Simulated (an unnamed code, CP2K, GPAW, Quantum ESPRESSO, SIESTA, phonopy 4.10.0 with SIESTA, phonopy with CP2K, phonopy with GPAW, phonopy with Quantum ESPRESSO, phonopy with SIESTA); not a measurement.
## AgHgCl3 (Pm-3m): frozen phonons in the unit cell: force constants by phonopy, SIESTA LDA TZP

phonopy 4.10.0 with SIESTA 5.4.2; DFT LDA, numerical atomic orbitals (TZP), PseudoDojo norm-conserving pseudopotentials converted to PSML.

The structure was built from a prototype and need not be the compound's stable phase.

The structure is cubic, space group Pm-3m (No. 221). Conventional cell: a = 5.054 Å, b = 5.054 Å, c = 5.054 Å, α = 90.00°, β = 90.00°, γ = 90.00°. Nearest to Ag lie 12 Cl at 3.57 Å. Nearest to Hg lie 6 Cl at 2.53 Å. Nearest to Cl lie 2 Hg at 2.53 Å. Farther neighbours and most contacts between anions are not listed.

Worked out from the results:

| Item | Value |
| --- | --- |
| highest optical zone-centre mode (no LO-TO term) | 322.9 cm⁻¹ |
| lowest optical zone-centre mode | -107.2 cm⁻¹ |

No LO-TO term; unit eigenvectors of the mass-weighted matrix. The modes at Γ (shares of kinetic energy by element, %) (negative means imaginary):

| mode | frequency (cm⁻¹) | symmetry | Ag % | Hg % | Cl % |
| --- | --- | --- | --- | --- | --- |
| 1 | -107.2 | T1u | 38 | 0 | 61 |
| 2 | -107.2 | T1u | 38 | 0 | 61 |
| 3 | -107.2 | T1u | 38 | 0 | 61 |
| 4 | -104.5 | T2u | 0 | 0 | 100 |
| 5 | -104.5 | T2u | 0 | 0 | 100 |
| 6 | -104.5 | T2u | 0 | 0 | 100 |
| 7 | 0.0 | T1u | 26 | 48 | 26 |
| 8 | 0.0 | T1u | 26 | 48 | 26 |
| 9 | 0.0 | T1u | 26 | 48 | 26 |
| 10 | 24.9 | T1u | 36 | 42 | 22 |
| 11 | 24.9 | T1u | 36 | 42 | 22 |
| 12 | 24.9 | T1u | 36 | 42 | 22 |
| 13 | 322.9 | T1u | 0 | 9 | 91 |
| 14 | 322.9 | T1u | 0 | 9 | 91 |
| 15 | 322.9 | T1u | 0 | 9 | 91 |

The highest optical mode goes from 304 cm⁻¹ in the first level to 323 cm⁻¹ in the same cell.

**Question.** Which input gives these results?

The system, level and task follow from the heading and the kind of results. Meshes, cutoffs and thresholds can't be read from the results; these are the ones that the run used.

phonons.py reads:

```python
import numpy as np
import phonopy

ph = phonopy.load('phonopy_disp.yaml', produce_fc=False, is_nac=False)
f = np.load('forces.npy')
ph.forces = f - f.mean(axis=1, keepdims=True)
ph.produce_force_constants()
ph.symmetrize_force_constants()
ph.run_qpoints([[0, 0, 0]])
print('THz', np.round(ph.qpoints.frequencies[0], 3))
ph.set_irreps([0, 0, 0], degeneracy_tolerance=0.05)
ph.show_irreps()
```

Launch:

```sh
$ python phonons.py
```

Cost of the run (SIESTA, forces on displaced supercells, LDA, AgHgCl3, 5 atoms, k-mesh 8×8×8, basis TZP, supercell 1×1×1): 78 s of wall time on 4 threads of Arm Neoverse V2, shared host.

[Host names and launcher messages were left out of these logs when they were recorded.]

[Logs are printed without paths, hosts, clocks, repeated set-up lines and the standing remarks that a program may print on its own settings, such as how far it seeks lower states.]

[Hosts, paths, dates, database ids (printed as entryN), source tags and the programs' standing remarks are cut or masked in the printed files.]

[This study's Quantum ESPRESSO runs used version 7.5.]
